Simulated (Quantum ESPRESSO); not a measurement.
# Strain and the band edges of LaSb (invented, zincblende type)

Aim: how do the band edges of LaSb (invented, zincblende type) move and split under small strains? The cell was relaxed beforehand at this level; its volume lies 26.3 % under that of the starting entry.

Calculated with Quantum ESPRESSO 7.5; DFT PBE, scalar-relativistic, plane waves, GBRV ultrasoft pseudopotentials.

### 1. Starting point

Symmetry: F-43m, No. 216, cubic system. The conventional cell has a = 7.279 Å, b = 7.279 Å, c = 7.279 Å, α = 90.00°, β = 90.00°, γ = 90.00°. Nearest to La lie 4 Sb at 3.15 Å. Nearest to Sb lie 4 La at 3.15 Å. Farther neighbours are not listed.

Structure file:

```cif
data_structure
_symmetry_space_group_name_H-M 'F-43m'
_symmetry_Int_Tables_number 216
_cell_length_a 7.2793
_cell_length_b 7.2793
_cell_length_c 7.2793
_cell_angle_alpha 90.000
_cell_angle_beta 90.000
_cell_angle_gamma 90.000
_cell_volume 385.72
loop_
_atom_site_label
_atom_site_type_symbol
_atom_site_symmetry_multiplicity
_atom_site_Wyckoff_symbol
_atom_site_fract_x
_atom_site_fract_y
_atom_site_fract_z
_atom_site_occupancy
La1 La 4 a 0.00000 0.00000 0.00000 1
Sb1 Sb 4 d 0.25000 0.25000 0.75000 1
```

### 2. Ground state

The self-consistent density of the unstrained cell, on which its band runs build.

Input file scf.in:

```
 &control
    calculation='scf',
    prefix='x',
    outdir='./tmp',
    pseudo_dir='./pseudo',
    tprnfor=.true.,
    tstress=.true.,
 /
 &system
    ibrav=0,
    nat=2,
    ntyp=2,
    ecutwfc=40.0,
    ecutrho=240.0,
    occupations='fixed',
    nbnd=15,
 /
 &electrons
    conv_thr=1.0d-12,
    mixing_beta=0.7,
    electron_maxstep=100,
 /
ATOMIC_SPECIES
 La    138.9055  La.upf
 Sb    121.7600  Sb.upf
CELL_PARAMETERS angstrom
     0.000000000    3.639672518    3.639672518
     3.639672518    0.000000000    3.639672518
     3.639672518    3.639672518    0.000000000
ATOMIC_POSITIONS crystal
 La     0.000000000   0.000000000   0.000000000
 Sb     0.250000000   0.250000000   0.250000000
K_POINTS automatic
 6 6 6 0 0 0
```

The run is started by

```
$ OMP_NUM_THREADS=1 mpirun -n 4 pw.x -nk 4 -in scf.in > scf.out
```

The program printed:

```text
Program PWSCF v.7.5

     This program is part of the open-source Quantum ESPRESSO suite
     for quantum simulation of materials; please cite
         "P. Giannozzi et al., J. Phys.:Condens. Matter 21 395502 (2009);
         "P. Giannozzi et al., J. Phys.:Condens. Matter 29 465901 (2017);
         "P. Giannozzi et al., J. Chem. Phys. 152 154105 (2020);
     in publications or presentations arising from this work. More details at

     Message from routine setup:
[...]
Computing stress (Cartesian axis) and pressure

     negative rho (up, down):  5.119E-02 0.000E+00
          total   stress  (Ry/bohr**3)                   (kbar)     P=        0.31
   0.00000211  -0.00000000  -0.00000000            0.31       -0.00       -0.00
  -0.00000000   0.00000211  -0.00000000           -0.00        0.31       -0.00
  -0.00000000  -0.00000000   0.00000211           -0.00       -0.00        0.31

     Writing all to output data dir ./tmp/x.save/ :
     XML data file, charge density, pseudopotentials, collected wavefunctions

   JOB DONE.
[key lines of the parts left out:]
!    total energy              =    -287.62839228 Ry
convergence has been achieved in  12 iterations
```

Elapsed: 10 s, on 4 MPI ranks of AMD EPYC 7R13 (Zen 3), shared host; peak memory 0.19 GiB.

Numbers from this step:

```yaml
free_energy: -3913.3836 eV
energy_per_atom: -1956.6918 eV
volume_per_atom: 48.22 Å³
pressure: 0.031 GPa
gap_on_the_ground_state_mesh: 1.330 eV
```

At this level the gap is 1.33 eV on the k-mesh of the self-consistent run, which can miss the band edges.

### 3. Effective masses

Central differences along 13 directions give the curvature at each extremum. Two step lengths are used, which the caption names.

Input file bands.in:

```
 &control
  verbosity = 'high'
    calculation='bands',
    prefix='x',
    outdir='./tmp',
    pseudo_dir='./pseudo',
 /
 &system
  nbnd = 21
    ibrav=0,
    nat=2,
    ntyp=2,
    ecutwfc=40.0,
    ecutrho=240.0,
    occupations='fixed',
 /
 &electrons
  diago_full_acc = .true.
  diago_thr_init = 1.0d-9
    conv_thr=1.0d-12,
    mixing_beta=0.7,
    electron_maxstep=100,
 /
ATOMIC_SPECIES
 La    138.9055  La.upf
 Sb    121.7600  Sb.upf
CELL_PARAMETERS angstrom
     0.000000000    3.639672518    3.639672518
     3.639672518    0.000000000    3.639672518
     3.639672518    3.639672518    0.000000000
ATOMIC_POSITIONS crystal
 La     0.000000000   0.000000000   0.000000000
 Sb     0.250000000   0.250000000   0.250000000
K_POINTS crystal
 212
   0.250000000 -0.500000000 -0.250000000 1
   0.250000000 -0.476829125 -0.226829125 1
   0.273170875 -0.500000000 -0.226829125 1
   0.273170875 -0.476829125 -0.250000000 1
   0.266384283 -0.483615717 -0.217231434 1
   0.233615717 -0.483615717 -0.250000000 1
   0.266384283 -0.467231434 -0.233615717 1
   0.233615717 -0.500000000 -0.233615717 1
      [... 204 more points cut here ...]
```

The run is started by

```
$ OMP_NUM_THREADS=1 mpirun -n 4 pw.x -nk 4 -in bands.in > bands.out
```

The program printed:

```text
[banner, memory and clock lines left out]
Program PWSCF v.7.5

     Atomic positions and unit cell read from directory:
     ./tmp/x.save/

     Message from routine setup:
     using ibrav=0 with symmetry is DISCOURAGED, use correct ibrav instead

     G-vector sticks info

     bravais-lattice index     =            0
     lattice parameter (alat)  =       9.7269  a.u.
     unit-cell volume          =     650.7490 (a.u.)^3
     number of atoms/cell      =            2
     number of atomic types    =            2
     number of electrons       =        26.00
[...]
7.8445   7.8905   7.9405   8.0083   8.0354

          k =-0.7071 0.3863-0.0000 (  2768 PWs)   bands (ev):

[...]
7.8448   7.8899   7.9411   8.0090   8.0330

          k =-0.7071 0.3536 0.0328 (  2767 PWs)   bands (ev):

[...]
7.8445   7.8905   7.9405   8.0083   8.0354

     [... levels at further points cut ...]
          k =-0.6693 0.3157-0.0378 (  2776 PWs)   bands (ev):

   -27.0853 -21.4190 -21.4187 -21.4132 -21.4036 -21.4033 -10.8109 -10.7494
   -10.7342  -1.6866   4.4337   4.7022   5.5157   6.8718   7.7001   7.7948
     7.8449   7.8902   7.9405   8.0067   8.0347

     XML data file, pseudopotentials, collected wavefunctions
```

It took 28 s on 4 MPI ranks; peak memory 0.15 GiB.

Numbers from this step:

```
gap                             : 1.308 eV
least direct gap at the extrema : 1.308 eV
```

Principal masses from central differences at 0.008 and 0.03 1/Å; none where several bands meet, where no mass tensor could be fitted or where the gap at the point is too small for a parabola; 0.04 and 0.08 1/Å away from Γ, extrapolated to zero step, since the plane-wave count jumps with k; further search points (duplicates, points on the flank of a listed extremum, points without a mass tensor) are left out. Band extrema:

```csv
band,point,k1,k2,k3,valleys in the zone,degeneracy,E - E_VBM (eV),direct gap there (eV),m1 (m_e),m2 (m_e),m3 (m_e),DOS mass of one valley (m_e),conductivity mass (m_e),non-parabolicity (1/eV)
conduction,W,0.25,-0.5,-0.25,6,1,1.308,1.308,0.765,0.765,4.37,1.37,1.06,-
conduction,Γ-X 0.82,0,0.4093,0.4093,6,1,1.358,1.484,1.18,1.18,1.49,1.27,1.27,-
valence,W,0.25,-0.5,-0.25,6,1,0,1.308,0.653,0.653,14,1.82,0.957,-
```

The refined gap is 1.308 eV, 22 meV under the value on the ground-state mesh, which misses an extremum. Spin–orbit coupling is left out, and with these heavy atoms it can move the edges and change the masses.

### 4. Ground state of the strained cell: uniform, +1 %

Uniform scaling of the cell gives the volume potentials and the stiffness against it.

The cell differs from the one that the last finished run ended in (a 5.147 → 5.199 Å, b 5.147 → 5.199 Å, c 5.147 → 5.199 Å).

Changes to scf.in since step 2:

```diff
@@ -18,3 +18,3 @@
  &electrons
-    conv_thr=1.0d-12,
+    conv_thr=1.0d-10,
     mixing_beta=0.7,
@@ -26,5 +26,5 @@
 CELL_PARAMETERS angstrom
-     0.000000000    3.639672518    3.639672518
-     3.639672518    0.000000000    3.639672518
-     3.639672518    3.639672518    0.000000000
+     0.000000000    3.676069243    3.676069243
+     3.676069243    0.000000000    3.676069243
+     3.676069243    3.676069243    0.000000000
 ATOMIC_POSITIONS crystal
```

The run is started by

```
$ OMP_NUM_THREADS=1 mpirun -n 4 pw.x -nk 4 -in scf.in > scf.out
```

The program printed:

```text
[banner, memory and clock lines left out]
Program PWSCF v.7.5

     Message from routine setup:
     using ibrav=0 with symmetry is DISCOURAGED, use correct ibrav instead

     G-vector sticks info

     bravais-lattice index     =            0
     lattice parameter (alat)  =       9.8242  a.u.
     unit-cell volume          =     670.4674 (a.u.)^3
     number of atoms/cell      =            2
     number of atomic types    =            2
     number of electrons       =        26.00
[...]
Total force =     0.000000     Total SCF correction =     0.000000

     Computing stress (Cartesian axis) and pressure

     negative rho (up, down):  5.167E-02 0.000E+00
          total   stress  (Ry/bohr**3)                   (kbar)     P=       -8.89
  -0.00006045   0.00000000   0.00000000           -8.89        0.00        0.00
  -0.00000000  -0.00006045  -0.00000000           -0.00       -8.89       -0.00
  -0.00000000  -0.00000000  -0.00006045           -0.00       -0.00       -8.89

     XML data file, charge density, pseudopotentials, collected wavefunctions
[key lines of the parts left out:]
!    total energy              =    -287.62782396 Ry
convergence has been achieved in  11 iterations
```

Run time: 10 s. Hardware: 4 MPI ranks; peak memory 0.26 GiB; 39 s of CPU time.

The run ends at a pressure of -0.89 GPa.

### 5. Strained cell: uniform, +1 %

The levels at the band extrema in this cell.

Input file bands.in:

```
 &control
  verbosity = 'high'
    calculation='bands',
    prefix='x',
    outdir='./tmp',
    pseudo_dir='./pseudo',
 /
 &system
  nbnd = 19
    ibrav=0,
    nat=2,
    ntyp=2,
    ecutwfc=40.0,
    ecutrho=240.0,
    occupations='fixed',
 /
 &electrons
  diago_full_acc = .true.
  diago_thr_init = 1.0d-9
    conv_thr=1.0d-10,
    mixing_beta=0.7,
    electron_maxstep=100,
 /
ATOMIC_SPECIES
 La    138.9055  La.upf
 Sb    121.7600  Sb.upf
CELL_PARAMETERS angstrom
     0.000000000    3.676069243    3.676069243
     3.676069243    0.000000000    3.676069243
     3.676069243    3.676069243    0.000000000
ATOMIC_POSITIONS crystal
 La     0.000000000   0.000000000   0.000000000
 Sb     0.250000000   0.250000000   0.250000000
K_POINTS crystal
 15
  -0.250000000  0.500000000  0.250000000 1
   0.500000000 -0.250000000  0.250000000 1
  -0.250000000  0.250000000  0.500000000 1
  -0.133500765 -0.469944266  0.336443501 1
  -0.469944266 -0.133500765  0.336443501 1
  -0.133500765  0.336443501 -0.469944266 1
  -0.469944266  0.336443501 -0.133500765 1
   0.336443501 -0.133500765 -0.469944266 1
   0.336443501 -0.469944266 -0.133500765 1
   0.000000000  0.409285095  0.409285095 1
   0.409285095  0.000000000  0.409285095 1
   0.409285095  0.409285095  0.000000000 1
  -0.250000000  0.500000000  0.250000000 1
   0.500000000 -0.250000000  0.250000000 1
  -0.250000000  0.250000000  0.500000000 1
```

The run is started by

```
$ OMP_NUM_THREADS=1 mpirun -n 4 pw.x -nk 4 -in bands.in > bands.out
```

The program printed:

```text
[banner, memory and clock lines left out]
Program PWSCF v.7.5

     Atomic positions and unit cell read from directory:
     ./tmp/x.save/

     Message from routine setup:
     using ibrav=0 with symmetry is DISCOURAGED, use correct ibrav instead

     G-vector sticks info

     bravais-lattice index     =            0
     lattice parameter (alat)  =       9.8242  a.u.
     unit-cell volume          =     670.4674 (a.u.)^3
     number of atoms/cell      =            2
     number of atomic types    =            2
     number of electrons       =        26.00
[...]
7.4872   7.5278   7.5745

          k = 0.7071 0.0000-0.3536 (  2872 PWs)   bands (ev):

[...]
7.4872   7.5278   7.5745

          k =-0.0000 0.4758-0.6646 (  2864 PWs)   bands (ev):

[...]
7.4913   7.5227   7.5787

     [... levels at further points cut ...]
          k = 0.7071 0.0000-0.3536 (  2872 PWs)   bands (ev):

   -27.4403 -21.6803 -21.6800 -21.6755 -21.6664 -21.6662 -11.1387 -11.0863
   -11.0741  -1.9394   4.3057   4.3460   5.2588   6.5959   7.3687   7.4408
     7.4872   7.5278   7.5745

     XML data file, pseudopotentials, collected wavefunctions
```

Run time: 4.3 s. Hardware: 4 MPI ranks; peak memory 0.26 GiB; 16 s of CPU time.

From the highest filled level of the list; bands 1 to 13 are filled. Levels at the listed points:

| k1 | k2 | k3 | band 11 (eV) | band 12 (eV) | band 13 (eV) | band 14 (eV) | band 15 (eV) | band 16 (eV) |
| --- | --- | --- | --- | --- | --- | --- | --- | --- |
| -0.25 | 0.5 | 0.25 | -0.9531 | -0.9129 | 0 | 1.337 | 2.11 | 2.182 |
| 0.5 | -0.25 | 0.25 | -0.9531 | -0.9129 | 0 | 1.337 | 2.11 | 2.182 |
| -0.25 | 0.25 | 0.5 | -0.9531 | -0.9129 | 0 | 1.337 | 2.11 | 2.182 |
| -0.1335 | -0.4699 | 0.3364 | -1.294 | -0.5054 | -0.0209 | 1.356 | 2.116 | 2.183 |
| -0.4699 | -0.1335 | 0.3364 | -1.294 | -0.5054 | -0.0209 | 1.356 | 2.116 | 2.183 |
| -0.1335 | 0.3364 | -0.4699 | -1.294 | -0.5054 | -0.0209 | 1.356 | 2.116 | 2.183 |
| -0.4699 | 0.3364 | -0.1335 | -1.294 | -0.5054 | -0.0209 | 1.356 | 2.116 | 2.183 |
| 0.3364 | -0.1335 | -0.4699 | -1.294 | -0.5054 | -0.0209 | 1.356 | 2.116 | 2.183 |
| 0.3364 | -0.4699 | -0.1335 | -1.294 | -0.5054 | -0.0209 | 1.356 | 2.116 | 2.183 |
| 0 | 0.4093 | 0.4093 | -1.587 | -0.1166 | -0.1166 | 1.384 | 2.148 | 2.2 |
| 0.4093 | 0 | 0.4093 | -1.587 | -0.1166 | -0.1166 | 1.384 | 2.148 | 2.2 |
| 0.4093 | 0.4093 | 0 | -1.587 | -0.1166 | -0.1166 | 1.384 | 2.148 | 2.2 |
| -0.25 | 0.5 | 0.25 | -0.9531 | -0.9129 | 0 | 1.337 | 2.11 | 2.182 |
| 0.5 | -0.25 | 0.25 | -0.9531 | -0.9129 | 0 | 1.337 | 2.11 | 2.182 |
| -0.25 | 0.25 | 0.5 | -0.9531 | -0.9129 | 0 | 1.337 | 2.11 | 2.182 |

### 6. Ground state of the strained cell: uniform, -1 %

The opposite sign, so that central differences cancel the even orders.

The cell differs from the one that the last finished run ended in (a 5.199 → 5.096 Å, b 5.199 → 5.096 Å, c 5.199 → 5.096 Å).

Changes to scf.in since step 4:

```diff
@@ -26,5 +26,5 @@
 CELL_PARAMETERS angstrom
-     0.000000000    3.676069243    3.676069243
-     3.676069243    0.000000000    3.676069243
-     3.676069243    3.676069243    0.000000000
+     0.000000000    3.603275793    3.603275793
+     3.603275793    0.000000000    3.603275793
+     3.603275793    3.603275793    0.000000000
 ATOMIC_POSITIONS crystal
```

The run is started by

```
$ OMP_NUM_THREADS=1 mpirun -n 4 pw.x -nk 4 -in scf.in > scf.out
```

The program printed:

```text
[banner, memory and clock lines left out]
Program PWSCF v.7.5

     Message from routine setup:
     using ibrav=0 with symmetry is DISCOURAGED, use correct ibrav instead

     G-vector sticks info

     bravais-lattice index     =            0
     lattice parameter (alat)  =       9.6297  a.u.
     unit-cell volume          =     631.4211 (a.u.)^3
     number of atoms/cell      =            2
     number of atomic types    =            2
     number of electrons       =        26.00
[...]
Total force =     0.000000     Total SCF correction =     0.000000

     Computing stress (Cartesian axis) and pressure

     negative rho (up, down):  5.098E-02 0.000E+00
          total   stress  (Ry/bohr**3)                   (kbar)     P=       10.79
   0.00007338  -0.00000000  -0.00000000           10.79       -0.00       -0.00
   0.00000000   0.00007338   0.00000000            0.00       10.79        0.00
   0.00000000   0.00000000   0.00007338            0.00        0.00       10.79

     XML data file, charge density, pseudopotentials, collected wavefunctions
[key lines of the parts left out:]
!    total energy              =    -287.62765617 Ry
convergence has been achieved in  11 iterations
```

Elapsed: 9.6 s, on 4 MPI ranks; peak memory 0.26 GiB; 37 s of CPU time.

The run ends at a pressure of 1.08 GPa.

### 7. Strained cell: uniform, -1 %

Changes to bands.in since step 5:

```diff
@@ -27,5 +27,5 @@
 CELL_PARAMETERS angstrom
-     0.000000000    3.676069243    3.676069243
-     3.676069243    0.000000000    3.676069243
-     3.676069243    3.676069243    0.000000000
+     0.000000000    3.603275793    3.603275793
+     3.603275793    0.000000000    3.603275793
+     3.603275793    3.603275793    0.000000000
 ATOMIC_POSITIONS crystal
```

The run is started by

```
$ OMP_NUM_THREADS=1 mpirun -n 4 pw.x -nk 4 -in bands.in > bands.out
```

The program printed:

```text
[banner, memory and clock lines left out]
Program PWSCF v.7.5

     Atomic positions and unit cell read from directory:
     ./tmp/x.save/

     Message from routine setup:
     using ibrav=0 with symmetry is DISCOURAGED, use correct ibrav instead

     G-vector sticks info

     bravais-lattice index     =            0
     lattice parameter (alat)  =       9.6297  a.u.
     unit-cell volume          =     631.4211 (a.u.)^3
     number of atoms/cell      =            2
     number of atomic types    =            2
     number of electrons       =        26.00
[...]
8.2137   8.2656   8.3197

          k = 0.7071 0.0000-0.3536 (  2720 PWs)   bands (ev):

[...]
8.2137   8.2656   8.3197

          k =-0.0000 0.4758-0.6646 (  2694 PWs)   bands (ev):

[...]
8.2179   8.2586   8.3241

     [... levels at further points cut ...]
          k = 0.7071 0.0000-0.3536 (  2720 PWs)   bands (ev):

   -26.7194 -21.1497 -21.1494 -21.1427 -21.1327 -21.1324 -10.4749 -10.4034
   -10.3876  -1.4134   4.7678   4.8561   5.8357   7.1115   8.0355   8.1568
     8.2137   8.2656   8.3197

     XML data file, pseudopotentials, collected wavefunctions
```

Wall time 4.4 s (4 MPI ranks); peak memory 0.26 GiB; 17 s of CPU time.

From the highest filled level of the list; bands 1 to 13 are filled. Levels at the listed points:

```csv
k1,k2,k3,band 11 (eV),band 12 (eV),band 13 (eV),band 14 (eV),band 15 (eV),band 16 (eV)
-0.25,0.5,0.25,-1.068,-0.9797,0,1.276,2.2,2.321
0.5,-0.25,0.25,-1.068,-0.9797,0,1.276,2.2,2.321
-0.25,0.25,0.5,-1.068,-0.9797,0,1.276,2.2,2.321
-0.1335,-0.4699,0.3364,-1.419,-0.5551,-0.0242,1.297,2.215,2.321
-0.4699,-0.1335,0.3364,-1.419,-0.5551,-0.0242,1.297,2.215,2.321
-0.1335,0.3364,-0.4699,-1.419,-0.5551,-0.0242,1.297,2.215,2.321
-0.4699,0.3364,-0.1335,-1.419,-0.5551,-0.0242,1.297,2.215,2.321
0.3364,-0.1335,-0.4699,-1.419,-0.5551,-0.0242,1.297,2.215,2.321
0.3364,-0.4699,-0.1335,-1.419,-0.5551,-0.0242,1.297,2.215,2.321
0,0.4093,0.4093,-1.736,-0.1353,-0.1353,1.329,2.275,2.346
0.4093,0,0.4093,-1.736,-0.1353,-0.1353,1.329,2.275,2.346
0.4093,0.4093,0,-1.736,-0.1353,-0.1353,1.329,2.275,2.346
-0.25,0.5,0.25,-1.068,-0.9797,0,1.276,2.2,2.321
0.5,-0.25,0.25,-1.068,-0.9797,0,1.276,2.2,2.321
-0.25,0.25,0.5,-1.068,-0.9797,0,1.276,2.2,2.321
```

### 8. Ground state of the strained cell: along z, +1 %

A stretch along z lowers the symmetry: it can split degenerate edges and shift valleys on the z axis against those on x and y.

The cell differs from the one that the last finished run ended in (a 5.096 → 5.173 Å, b 5.096 → 5.173 Å, c 5.096 → 5.147 Å, γ 60.0 → 59.7°).

Changes to scf.in since step 6:

```diff
@@ -26,5 +26,5 @@
 CELL_PARAMETERS angstrom
-     0.000000000    3.603275793    3.603275793
-     3.603275793    0.000000000    3.603275793
-     3.603275793    3.603275793    0.000000000
+     0.000000000    3.639672518    3.676069243
+     3.639672518    0.000000000    3.676069243
+     3.639672518    3.639672518    0.000000000
 ATOMIC_POSITIONS crystal
```

The run is started by

```
$ OMP_NUM_THREADS=1 mpirun -n 4 pw.x -nk 4 -in scf.in > scf.out
```

The program printed:

```text
[banner, memory and clock lines left out]
Program PWSCF v.7.5

     Message from routine setup:
     using ibrav=0 with symmetry is DISCOURAGED, use correct ibrav instead

     G-vector sticks info

     bravais-lattice index     =            0
     lattice parameter (alat)  =       9.7757  a.u.
     unit-cell volume          =     657.2565 (a.u.)^3
     number of atoms/cell      =            2
     number of atomic types    =            2
     number of electrons       =        26.00
[...]
Total force =     0.000000     Total SCF correction =     0.000000

     Computing stress (Cartesian axis) and pressure

     negative rho (up, down):  5.141E-02 0.000E+00
          total   stress  (Ry/bohr**3)                   (kbar)     P=       -2.89
  -0.00001915  -0.00000000   0.00000000           -2.82       -0.00        0.00
   0.00000000  -0.00001915  -0.00000000            0.00       -2.82       -0.00
  -0.00000000  -0.00000000  -0.00002073           -0.00       -0.00       -3.05

     XML data file, charge density, pseudopotentials, collected wavefunctions
[key lines of the parts left out:]
!    total energy              =    -287.62833827 Ry
convergence has been achieved in  11 iterations
```

The job ended after 12 s (4 MPI ranks; peak memory 0.26 GiB; 48 s of CPU time).

The run ends at a pressure of -0.29 GPa.

(Part 1 of 3 ends here.)

[Launcher and loader lines and one remark on files are left out of these logs.]

[Logs are printed without paths, hosts, clocks, repeated set-up lines and the standing remarks that a program may print on its own settings, such as how far it seeks lower states.]

[Hosts, paths, dates, database ids (printed as entryN), source tags and the programs' standing remarks are cut or masked in the printed files.]
